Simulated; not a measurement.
# I(V) of Al(100) / 4.5 Å vacuum / Pt(100)

Wanted: I(V), the biased transmission and the potential profile of Al(100) / 4.5 Å vacuum / Pt(100).

Method: plane-wave DFT, PBE, PAW files; density and current solved under bias between two reservoirs (Landauer), atoms on ideal sites.

## Step 1: The structure

The cell holds 25 atoms: 12 Al and 13 Pt. Cell: a = 2.862 Å, b = 2.862 Å, c = 62.851 Å, α = 90.0°, β = 90.0°, γ = 90.0°. It derives from Al and Pt. Regions: left lead, 12 atoms (12 Al); right lead, 13 atoms (13 Pt). Vacuum lies along c.

## Step 2: Under bias

The density is solved on a 7×7 mesh with one point along the slab's normal, since vacuum closes the cell; the transmission takes a finer 14×14 mesh, because tunnelling weighs small parts of the zone. The current is taken at 300 K, and the energy step of 0.036 eV resolves that Fermi function; the density is filled with the wider smearing of 0.1 eV, which the coarser mesh needs. The outer part of each lead acts as a reservoir. Both signs of the bias are run because the two electrodes differ.

The input, input.yaml:

```yaml
crystal:
  lattice:
    - [2.862347037, 0.0, 0.0]
    - [0.0, 2.862347037, 0.0]
    - [0.0, 0.0, 62.8506455727]
  atoms:
    - { symbol: Al, position: [0.0, 0.0, 0.1113751488] }
    - { symbol: Al, position: [0.5, 0.5, 0.1435782388] }
    - { symbol: Al, position: [0.0, 0.0, 0.1757813289] }
    - { symbol: Al, position: [0.5, 0.5, 0.2079844189] }
    - { symbol: Al, position: [0.0, 0.0, 0.240187509] }
    - { symbol: Al, position: [0.5, 0.5, 0.2723905991] }
    - { symbol: Al, position: [0.0, 0.0, 0.3045936891] }
    - { symbol: Al, position: [0.5, 0.5, 0.3367967792] }
    - { symbol: Al, position: [0.0, 0.0, 0.3689998693] }
    - { symbol: Al, position: [0.5, 0.5, 0.4012029593] }
    - { symbol: Al, position: [0.0, 0.0, 0.4334060494] }
    - { symbol: Al, position: [0.5, 0.5, 0.4656091395] }
    - { symbol: Pt, position: [0.5, 0.5, 0.5372074494] }
    - { symbol: Pt, position: [0.0, 0.0, 0.5664922329] }
    - { symbol: Pt, position: [0.5, 0.5, 0.5957770164] }
    - { symbol: Pt, position: [0.0, 0.0, 0.6250617998] }
    - { symbol: Pt, position: [0.5, 0.5, 0.6543465833] }
    - { symbol: Pt, position: [0.0, 0.0, 0.6836313668] }
    - { symbol: Pt, position: [0.5, 0.5, 0.7129161503] }
    - { symbol: Pt, position: [0.0, 0.0, 0.7422009338] }
    - { symbol: Pt, position: [0.5, 0.5, 0.7714857173] }
    - { symbol: Pt, position: [0.0, 0.0, 0.8007705008] }
    - { symbol: Pt, position: [0.5, 0.5, 0.8300552843] }
    - { symbol: Pt, position: [0.0, 0.0, 0.8593400678] }
    - { symbol: Pt, position: [0.5, 0.5, 0.8886248512] }
kpoints:
  mp_grid: { grid: [7, 7, 1] }
hamiltonian:
  xc: pbe
scf:
  occupations: { method: fermi_dirac, width: 0.1 }
  max_iter: 80
output:
  current_voltage:
    leads: [[5, 7], [17, 19]]
    bias: [0.3, -0.3, 0.6, -0.6]
    kmesh: [14, 14]
    de: 0.036
    electrode_ends: [11, 12]
  write_potential: true
  write_density: true
  volumetric_format: npy
  elf: true
```

Run with:

```
dft run input.yaml --threads 4 --pin off --max-ram 15360MiB --backend cpu --events-out ev --progress --plain --runs-dir out
```

Numbers of over 12 decimals in the logs are rounded to 6 here.

Output:

```text
Engine: dft, aarch64-unknown-linux-gnu
Pseudopotentials: kind: paw
Pseudopotential: Al, paw, valence charge 3, recommended cutoff 420 eV (normal), Al.paw
Pseudopotential: Pt, paw, valence charge 18, recommended cutoff 420 eV (normal), Pt.paw
Functional definition: PBE
  parameter kappa = 0.804
  parameter beta = 0.066725
  exchange = pbe_x(kappa = kappa, mu = beta*pi^2/3)
  correlation = pbe_c(beta = beta)
Crystal: 25 atoms, lattice volume = 514.937 Å³
Basis set: ecut = 420 eV, 10079 PW (Γ)
Bands: 162, of which v1, the nominal top of the filled ones, is band 135 counted from 1 (134 counted from 0)
Symmetry: 8 space group operations
Space group: P4mm (ITA 99), of the structure as read, at distance tolerance 8.0e-5 Å
k-points: 10 of 49
Non-local potential: Al, projectors of the file, l = 0: 2, l = 1: 2, l = 2: 1
Non-local potential: Pt, projectors of the file, l = 0: 3, l = 1: 2, l = 2: 2, l = 3: 1
PAW form: soft (Blöchl's): semilocal exchange-correlation on the pseudo side does not see the compensation charge
PAW one-centre angular grid: Al, 110 points (default); XC on 64 Gauss nodes
PAW one-centre angular grid: Pt, 590 points (default); XC on 64 Gauss nodes
Initial density: superposition of atomic densities (neutral atoms: chi_scale 0, normalization atom), corrected by the library's trained network
Initial wavefunctions: pseudopotential atomic-orbital guess
Functional: x = pbe(κ = 0.804, μ = 0.219515), c = pbe(β = 0.066725)
SCF iter   1: F=—  HF=-169247.453039 eV  |F-HF|=—  |Δ(HF+E_count)|=         —  Δρ=1.72e-2  dr2=3.36e2  ethr=1.77e-3  ⟨swp⟩=7.0  Hψ=6567  notcnv=0  defer=27
preconditioner: auto → LDOS  [metal: Δε(μ)=0.001 eV  Ē_g=6.249 eV  σ=0.100 eV  W_gap=0.00  n_scr=132 (ndim 8)  ℏωp=21.1 eV  f_vac=0.190  D(μ)=21.18/eV (n_scr^D=186)  β→1.0]
SCF iter   2: F=—  HF=-169246.599290 eV  |F-HF|=—  |Δ(HF+E_count)|=   8.54e-1  Δρ=6.16e-3  dr2=1.06e1  ethr=1.77e-3  ⟨swp⟩=1.5  Hψ=1890  notcnv=0  defer=36
SCF iter   3: F=—  HF=-169246.572060 eV  |F-HF|=—  |Δ(HF+E_count)|=   2.72e-2  Δρ=1.47e-3  dr2=1.93e-1  ethr=1.77e-3  ⟨swp⟩=1.4  Hψ=1739  notcnv=0  defer=36
SCF iter   4: F=—  HF=-169246.570658 eV  |F-HF|=—  |Δ(HF+E_count)|=   1.40e-3  Δρ=7.55e-4  dr2=3.25e-2  ethr=7.16e-5  ⟨swp⟩=2.0  Hψ=2095  notcnv=0  defer=42
SCF iter   5: F=—  HF=-169246.569028 eV  |F-HF|=—  |Δ(HF+E_count)|=   1.63e-3  Δρ=1.76e-4  dr2=2.06e-3  ethr=1.21e-5  ⟨swp⟩=2.0  Hψ=2106  notcnv=0  defer=41
SCF iter   6: F=—  HF=-169246.569012 eV  |F-HF|=—  |Δ(HF+E_count)|=   1.60e-5  Δρ=7.36e-5  dr2=9.87e-5  ethr=7.64e-7  ⟨swp⟩=2.0  Hψ=2218  notcnv=0  defer=41
SCF iter   7: F=—  HF=-169246.569018 eV  |F-HF|=—  |Δ(HF+E_count)|=   6.44e-6  Δρ=2.61e-5  dr2=2.24e-5  ethr=3.65e-8  ⟨swp⟩=2.0  Hψ=2344  notcnv=0  defer=38
SCF iter   8: F=—  HF=-169246.569018 eV  |F-HF|=—  |Δ(HF+E_count)|=   2.31e-7  Δρ=1.19e-5  dr2=3.31e-6  ethr=8.31e-9  ⟨swp⟩=1.8  Hψ=1913  notcnv=0  defer=38
SCF iter   9: F=—  HF=-169246.569018 eV  |F-HF|=—  |Δ(HF+E_count)|=   2.75e-7  Δρ=4.09e-6  dr2=2.01e-7  ethr=1.23e-9  ⟨swp⟩=2.0  Hψ=2269  notcnv=0  defer=38
SCF iter  10: F=-169246.569018 eV  HF=-169246.569018 eV  |F-HF|=5.01e-8  |Δ(HF+E_count)|=   1.22e-8  Δρ=1.87e-6  dr2=5.98e-8  ethr=3.70e-11  ⟨swp⟩=13.8  Hψ=5236  notcnv=0
SCF 1 converged in 10 iterations: F = -169246.569018 eV  dr2 = 5.98e-8
  greatest PAW one-centre occupation: 1.000 electrons in one spin orbital (limit 2), on the Pt atom at site 22 (counted from 0), in its partial waves of l = 0
bias +0 V, iteration  1: dr2 4.86e-1 eV, mean Fermi level 10.8381 eV
bias +0 V, iteration  2: dr2 3.10e-3 eV, mean Fermi level 10.8315 eV
bias +0 V, iteration  3: dr2 6.60e-4 eV, mean Fermi level 10.8322 eV
bias +0 V, iteration  4: dr2 1.40e-4 eV, mean Fermi level 10.8319 eV
bias +0 V, iteration  5: dr2 1.12e-5 eV, mean Fermi level 10.8318 eV
bias +0 V, iteration  6: dr2 7.01e-7 eV, mean Fermi level 10.8318 eV
bias +0 V, iteration  7: dr2 2.77e-7 eV, mean Fermi level 10.8318 eV
bias +0 V, iteration  8: dr2 4.81e-8 eV, mean Fermi level 10.8318 eV
bias +0.3 V, iteration  1: dr2 1.01e2 eV, mean Fermi level 10.9214 eV
bias +0.3 V, iteration  2: dr2 4.61e0 eV, mean Fermi level 10.8499 eV
bias +0.3 V, iteration  3: dr2 1.30e-1 eV, mean Fermi level 10.8391 eV
bias +0.3 V, iteration  4: dr2 5.90e-3 eV, mean Fermi level 10.8340 eV
bias +0.3 V, iteration  5: dr2 8.37e-6 eV, mean Fermi level 10.8331 eV
bias +0.3 V, iteration  6: dr2 1.28e-5 eV, mean Fermi level 10.8331 eV
bias +0.3 V, iteration  7: dr2 1.59e-5 eV, mean Fermi level 10.8335 eV
bias +0.3 V, iteration  8: dr2 6.27e-6 eV, mean Fermi level 10.8335 eV
bias +0.3 V, iteration  9: dr2 2.56e-7 eV, mean Fermi level 10.8333 eV
bias +0.3 V, iteration 10: dr2 2.10e-8 eV, mean Fermi level 10.8333 eV
bias -0.3 V, iteration  1: dr2 6.61e-2 eV, mean Fermi level 10.8306 eV
bias -0.3 V, iteration  2: dr2 8.14e-3 eV, mean Fermi level 10.8295 eV
bias -0.3 V, iteration  3: dr2 2.75e-4 eV, mean Fermi level 10.8293 eV
bias -0.3 V, iteration  4: dr2 5.90e-6 eV, mean Fermi level 10.8292 eV
bias -0.3 V, iteration  5: dr2 1.19e-6 eV, mean Fermi level 10.8292 eV
bias -0.3 V, iteration  6: dr2 9.39e-8 eV, mean Fermi level 10.8292 eV
bias +0.6 V, iteration  1: dr2 2.98e-1 eV, mean Fermi level 10.8369 eV
bias +0.6 V, iteration  2: dr2 1.87e-2 eV, mean Fermi level 10.8346 eV
bias +0.6 V, iteration  3: dr2 2.98e-4 eV, mean Fermi level 10.8341 eV
bias +0.6 V, iteration  4: dr2 7.55e-6 eV, mean Fermi level 10.8340 eV
bias +0.6 V, iteration  5: dr2 3.82e-6 eV, mean Fermi level 10.8339 eV
bias +0.6 V, iteration  6: dr2 3.22e-7 eV, mean Fermi level 10.8340 eV
bias +0.6 V, iteration  7: dr2 9.68e-9 eV, mean Fermi level 10.8340 eV
bias -0.6 V, iteration  1: dr2 6.08e-1 eV, mean Fermi level 10.8321 eV
bias -0.6 V, iteration  2: dr2 7.76e-2 eV, mean Fermi level 10.8285 eV
bias -0.6 V, iteration  3: dr2 4.61e-3 eV, mean Fermi level 10.8276 eV
bias -0.6 V, iteration  4: dr2 1.86e-4 eV, mean Fermi level 10.8271 eV
bias -0.6 V, iteration  5: dr2 6.49e-6 eV, mean Fermi level 10.8269 eV
bias -0.6 V, iteration  6: dr2 9.31e-7 eV, mean Fermi level 10.8270 eV
bias -0.6 V, iteration  7: dr2 9.57e-7 eV, mean Fermi level 10.8269 eV
bias -0.6 V, iteration  8: dr2 2.13e-7 eV, mean Fermi level 10.8269 eV
bias -0.6 V, iteration  9: dr2 9.89e-9 eV, mean Fermi level 10.8269 eV
transmission: 134 of 1332 steps passed
transmission: 271 of 1332 steps passed
[...]
transmission: 1332 of 1332 steps passed
WARN: The output density's exchange-correlation potential varies sharply where the density is thin. Do not read a vacuum level from v_tot or v_xc, or from such a field of the output density. On a cell that repeats whose density bears no net charge and no dipole along the vacuum's axis use v_es (v_loc + v_h of the components); under efield.dipole_correction with no amplitude use v_es + v_field, which holds any externa [...]
SCF converged after 10 iterations
Free energy (F): -169246.569018 eV
Harris-Foulkes:  -169246.569018 eV  (|F-HF|=5.01e-8)
Internal energy: -169245.787885 eV  (E = F + TS)
E sigma→0 (E₀):  -169246.178452 eV
Entropy (-TS):   -0.781133 eV (-31.245 meV/atom)
Fermi energy:    10.835876 eV
--- Per-component energies (eV) ---
  E_band       = -4340.936224
  E_kinetic    = 8561.804275
  E_local      = -1888299.604612  (includes V_loc(G=0)·N_el)
  E_nonlocal   = 2724.680491
  E_hartree    = 940374.006261
  E_xc         = -3876.942168
  E_vxc        = -4280.264826  (∫ρ·V_xc dr)
  E_paw        = -128510.932498  (= ΣΔE_a)
  E_vpaw       = -3795.482541  (= ΣTr[D̂ρ^β])
  E_aug_tail   = 0.002628  (compensation charges beyond the density's cutoff)
  E_ewald      = 899781.197738
  E_smearing   = -0.781133  (= −TS)
  E_closure    = -0.000000  (closes the sum)
  Σ components = -169246.569018   (vs F -169246.569018, Δ=0.00e0)
--- Band table (eV; the first three rows and the last of 10) ---
  k-point 0: bands = [... 131 lower, 10.5419, 10.7226, 10.7262, 10.7262, 10.8345, 10.8628, 11.0813, 11.0813, ... 23 higher]
  k-point 1: bands = [... 131 lower, 10.4298, 10.5993, 10.6031, 10.8023, 10.9486, 11.0046, 11.1378, 11.1468, ... 23 higher]
  k-point 2: bands = [... 131 lower, 10.0475, 10.0778, 10.4258, 10.4873, 10.5331, 10.6362, 10.7582, 10.8103, ... 23 higher]
  k-point 9: bands = [... 131 lower, 10.7702, 10.8517, 10.8670, 10.9171, 11.0994, 11.2875, 11.3002, 11.4262, ... 23 higher]
--- Current–voltage curve ---
  leads      : [5, 7] from 7.00 to 29.26 and [17, 19] from 33.76 to 55.85 Å, reservoirs outside 21.17 and 41.80
  electrodes : end at 29.26 and 33.76 Å
  density    : 205 bands, filled at a thermal energy of 1.000e-1 eV; current at 300 K
  bias (V)   current (A)   every other point   every other energy   edges, levels   drop (V)   electrons moved   misfit (meV)   iterations
        +0      0.0000e0            0.0000e0             0.0000e0        0.0000e0     +0.000            0.00e0           52.4   8
      +0.3     1.7817e-6           1.4843e-6            1.7695e-6       2.5512e-9     +0.286           6.24e-3           50.6   10
      -0.3    -2.3961e-6          -2.7578e-6           -2.4025e-6       2.2528e-8     -0.272          -5.58e-3           53.3   6
      +0.6     3.6379e-6           2.7903e-6            3.6366e-6       1.0077e-8     +0.576           1.27e-2           47.7   7
      -0.6    -5.4346e-6          -6.3388e-6           -5.4281e-6       7.3859e-9     -0.537          -1.04e-2           56.4   9
  At 0 V the conductance is 5.8835e-6 S, 7.1811e13 S/m².
```

Elapsed: 10 min, on 4 threads of Arm Neoverse V2, shared host; peak memory 2.8 GiB; 31 min of CPU time.

The column dr2 measures how far the density is from self-consistency, as an energy; F and HF (Harris–Foulkes) agree once it is small.

This step gave:

- free energy: -169246.5690 eV
- energy at zero smearing: -169246.1785 eV
- Fermi energy: 10.84 eV
- conductance at 0 V: 7.18e13 S/m²
- conductance at 0 V per cell: 0.07593 G₀
- current at 0.3 V: 1.78e-6 A
- voltage drop at 0.3 V: 0.2860 V
- current at -0.3 V: -2.40e-6 A
- voltage drop at -0.3 V: -0.2719 V
- current at 0.6 V: 3.64e-6 A
- voltage drop at 0.6 V: 0.5761 V
- current at -0.6 V: -5.43e-6 A
- voltage drop at -0.6 V: -0.5367 V
- cell area: 8.193 Å²
- I/V at the lowest positive bias, per cell: 0.07665 G₀

Cell area 8.193 Å². The current through one cell, I by bias:

```csv
bias (V),"current through one cell, I (μA)"
-0.600,-5.43
-0.300,-2.40
0.000,0
0.300,1.78
0.600,3.64
```

Curves for up to five of the biases; the window between the two Fermi levels is ±V/2. Transmission per spin, zone mean against energy, zero at the mean Fermi level; read off at these points:

```
energy (eV)     0 V   0.3 V  -0.3 V   0.6 V  -0.6 V
     -0.576       -       -       -   0.102   0.110
     -0.540       -       -       -  0.0753  0.0946
     -0.468       -       -       -  0.0645  0.0906
     -0.432       -  0.0824   0.109  0.0720  0.0907
     -0.396       -  0.0995   0.102  0.0784   0.122
     -0.360       -   0.110  0.0981  0.0628   0.109
     -0.288  0.0946   0.116  0.0992  0.0687  0.0987
     -0.252  0.0961   0.116   0.123  0.0816   0.105
     -0.216  0.0973  0.0860   0.117  0.0868   0.105
     -0.180   0.112  0.0829   0.104  0.0887   0.102
     -0.144  0.0983  0.0718  0.0923   0.101  0.0983
     -0.108  0.0983  0.0682  0.0979  0.0911   0.109
     -0.072   0.109  0.0721  0.0960  0.0732   0.115
     -0.036  0.0769  0.0938  0.0906  0.0695   0.119
      0.000  0.0728  0.0891  0.0944  0.0682   0.124
      0.036  0.0720  0.0771   0.104  0.0703   0.153
      0.072  0.0722  0.0690   0.101  0.0826   0.134
      0.108  0.0755  0.0661   0.119  0.0988   0.108
      0.144  0.0781  0.0686   0.129  0.0834   0.112
      0.216   0.117  0.0736  0.0941  0.0656   0.121
      0.252   0.119  0.0771  0.0939  0.0635   0.121
      0.288   0.115  0.0838  0.0940  0.0671   0.121
      0.360       -   0.106   0.111  0.0740  0.0888
      0.396       -   0.122   0.121  0.0779  0.0900
      0.432       -  0.0959   0.113  0.0851  0.0885
      0.468       -       -       -   0.101  0.0994
      0.540       -       -       -   0.118  0.0936
      0.576       -       -       -  0.0969  0.0966
```

Open channels of the leads at 0 V, zone mean against energy, zero at the Fermi level:

| energy (eV) | channels left | channels right |
| --- | --- | --- |
| -0.288 | 1.62 | 2.65 |
| -0.252 | 1.54 | 2.65 |
| -0.216 | 1.56 | 2.55 |
| -0.180 | 1.60 | 2.55 |
| -0.144 | 1.60 | 2.35 |
| -0.108 | 1.62 | 2.39 |
| -0.072 | 1.66 | 2.21 |
| -0.036 | 1.66 | 2.07 |
| 0.000 | 1.62 | 1.97 |
| 0.036 | 1.58 | 1.84 |
| 0.072 | 1.62 | 1.76 |
| 0.108 | 1.70 | 1.76 |
| 0.144 | 1.68 | 1.62 |
| 0.180 | 1.67 | 1.58 |
| 0.216 | 1.67 | 1.54 |
| 0.252 | 1.63 | 1.58 |
| 0.288 | 1.63 | 1.60 |

Hartree potential energy less that at 0 V, planar mean against z:

```
z (Å)  0.3 V (eV)  -0.3 V (eV)  0.6 V (eV)  -0.6 V (eV)
  0.0     0.00248      -0.0103     0.00387      -0.0221
  2.5      0.0715      -0.0817       0.143       -0.166
  5.0       0.137       -0.145       0.275       -0.293
  7.5       0.151       -0.149       0.302       -0.300
 10.0       0.149       -0.146       0.300       -0.293
 12.5       0.149       -0.150       0.298       -0.300
 15.0       0.147       -0.149       0.296       -0.297
 17.5       0.145       -0.140       0.291       -0.278
 20.0       0.142       -0.131       0.286       -0.260
 22.5       0.142       -0.131       0.286       -0.259
 25.0       0.140       -0.130       0.283       -0.256
 27.5       0.139       -0.130       0.279       -0.253
 30.0       0.137       -0.123       0.276       -0.233
 32.5      -0.125        0.121      -0.250        0.228
 35.0      -0.141        0.137      -0.285        0.268
 37.5      -0.145        0.141      -0.292        0.278
 40.0      -0.144        0.140      -0.289        0.275
 42.5      -0.145        0.141      -0.291        0.279
 45.0      -0.146        0.143      -0.294        0.285
 47.5      -0.146        0.144      -0.294        0.288
 50.0      -0.148        0.146      -0.296        0.292
 52.5      -0.148        0.147      -0.297        0.295
 55.0      -0.148        0.147      -0.297        0.295
 57.5      -0.139        0.138      -0.281        0.278
 60.0     -0.0763       0.0714      -0.155        0.143
 62.5    -0.00720      -2.8e-4     -0.0156     -0.00176
```

Electrostatic potential energy in the ca plane at fractional y = 0.500, with atoms of Al and Pt within 0.2 Å of it. With pseudopotentials it is smooth inside the atoms' cores, unlike the true potential.

Ten even steps from '0' (-59 eV) to '9' (15 eV), each cell a mean:
```
99998899999999998999999999998899999999889999
99987778999999877789999999864589999986457999
99877777999998777779999999620158999962015899
99877877899998788778999998400038999850003899
99877877899998778778999999510038999850003899
99977778999999777789999999742369999974236899
99988889999999988899999999987789999998778999
99999999999999999999999999999999999999999999
```
Columns run along c (16.0 Å, from fractional 0.37 to 0.63 of the cell; values clipped at the 3rd and 97th percentile), rows up along a (2.9 Å). Atoms in or near the plane, at fractional coordinates: Al at (0.40, 0.50), Al at (0.47, 0.50), Pt at (0.54, 0.50), Pt at (0.60, 0.50).

Valence density in the ca plane at fractional y = 0.500, with atoms of Al and Pt within 0.2 Å of it. It is the smooth field of the valence electrons, not physical close to the nuclei.

Values in units of 1e0 e/Å³, 5 rows by 16 columns, each cell a mean:
```
0.2 0.2 0.2 0.2 0.2 0.2 0.2 0.0 0.0 0.2 0.7 0.3 0.3 0.5 0.6 0.3
0.2 0.2 0.2 0.2 0.2 0.2 0.1 0.1 0.0 1.3 5.6 0.7 0.2 3.3 4.1 0.3
0.1 0.1 0.1 0.1 0.1 0.1 0.1 0.1 0.0 2.2 9.2 1.2 0.2 5.5 6.7 0.3
0.2 0.2 0.2 0.2 0.2 0.2 0.2 0.0 0.0 0.7 3.3 0.5 0.2 2.0 2.4 0.3
0.2 0.2 0.2 0.2 0.2 0.2 0.2 0.0 0.0 0.2 0.4 0.3 0.3 0.3 0.4 0.3
```
Columns run along c (16.0 Å, from fractional 0.37 to 0.63 of the cell), rows up along a (2.9 Å). Atoms in or near the plane, at fractional coordinates: Al at (0.40, 0.50), Al at (0.47, 0.50), Pt at (0.54, 0.50), Pt at (0.60, 0.50).

ELF in the ca plane at fractional y = 0.500, with atoms of Al and Pt within 0.2 Å of it. It is the smooth field of the valence electrons, not physical close to the nuclei.

Ten even steps from '0' (0.03) to '9' (0.79), each cell a mean:
```
77777777777777789997300012333222222222332222
56776567655566777998510012345432222234653222
35651026643446411389610023578753212247875321
24530204532345214279710124688874211368887421
34630105543345312289610124678863211357886321
45763247654456644699510023466643222235764222
66777777766667789997400012333322222223432222
77777777777777789986300012333222222222222222
```
Columns run along c (16.0 Å, from fractional 0.37 to 0.63 of the cell), rows up along a (2.9 Å). Atoms in or near the plane, at fractional coordinates: Al at (0.40, 0.50), Al at (0.47, 0.50), Pt at (0.54, 0.50), Pt at (0.60, 0.50).

The biased cycles converged, and the potential of a lead differs from one period to the next by at most 56 meV, more than the few hundredths of an eV wanted.

By hand: at 0.6 V the transmission averages 0.0784 per spin between −V/2 and V/2, so I ≈ G0 T V = 7.748×10⁻⁵ S × 0.0784 × 0.6 V = 3.6e-6 A, against 3.6e-6 A from the program's sum.

## Step 3: Slope of the curve

This step: plane-wave DFT, PBE, PAW files; density and current solved under bias between two reservoirs (Landauer), differences of the sweep.

Table of dI/dV by differences by bias:

```csv
bias (V),dI/dV by differences (G0 a cell)
-0.450,0.131
-0.150,0.103
0.150,0.0767
0.450,0.0799
```

Rectification, by row:

| \|V\| (V) | I(+V) / \|I(-V)\| |
| --- | --- |
| 0.3 | 0.7436 |
| 0.6 | 0.6694 |

## Step 4: Results

* conductance at 0 V: 7.2e13 S/m²
* current density at -0.6 V: -6.63e13 A/m²
* current density at -0.3 V: -2.92e13 A/m²
* current density at 0.3 V: 2.17e13 A/m²
* current density at 0.6 V: 4.44e13 A/m²
* voltage drop at 0.6 V: 0.576 V

**Reading.** The junction passes 4.4e13 A/m² at 0.6 V and has a conductance of 7.2e13 S/m² at 0 V. With 0.076 G0 per surface cell the junction lies between tunnelling and contact. 96.0 % of the bias falls between the cuts in the two leads at 0.6 V, the rest at the reservoirs. From 0.3 to 0.6 V in size, I/V changes by a factor of 1.0 on the positive branch (near linear) and 1.1 on the negative one (near linear). At ±0.6 V the current is 1.5 times larger when the upper lead has the higher Fermi level, and the half mesh gives the same sense (2.3). The leads' potential fails to repeat by up to 56 meV, more than the few hundredths of an eV wanted. On every other k-point the current differs by up to 23 % (at 0.6 V), so the mesh isn't converged. Spin-orbit coupling is left out, which matters for Pt. Pt(100) is stretched by 3.2 % in plane to fit Al(100), at its own atomic volume.

[Logs are printed without paths, hosts, clocks, repeated set-up lines and the standing remarks that a program may print on its own settings, such as how far it seeks lower states.]

[Hosts, paths, dates, database ids (printed as entryN), source tags and the programs' standing remarks are cut or masked in the printed files.]
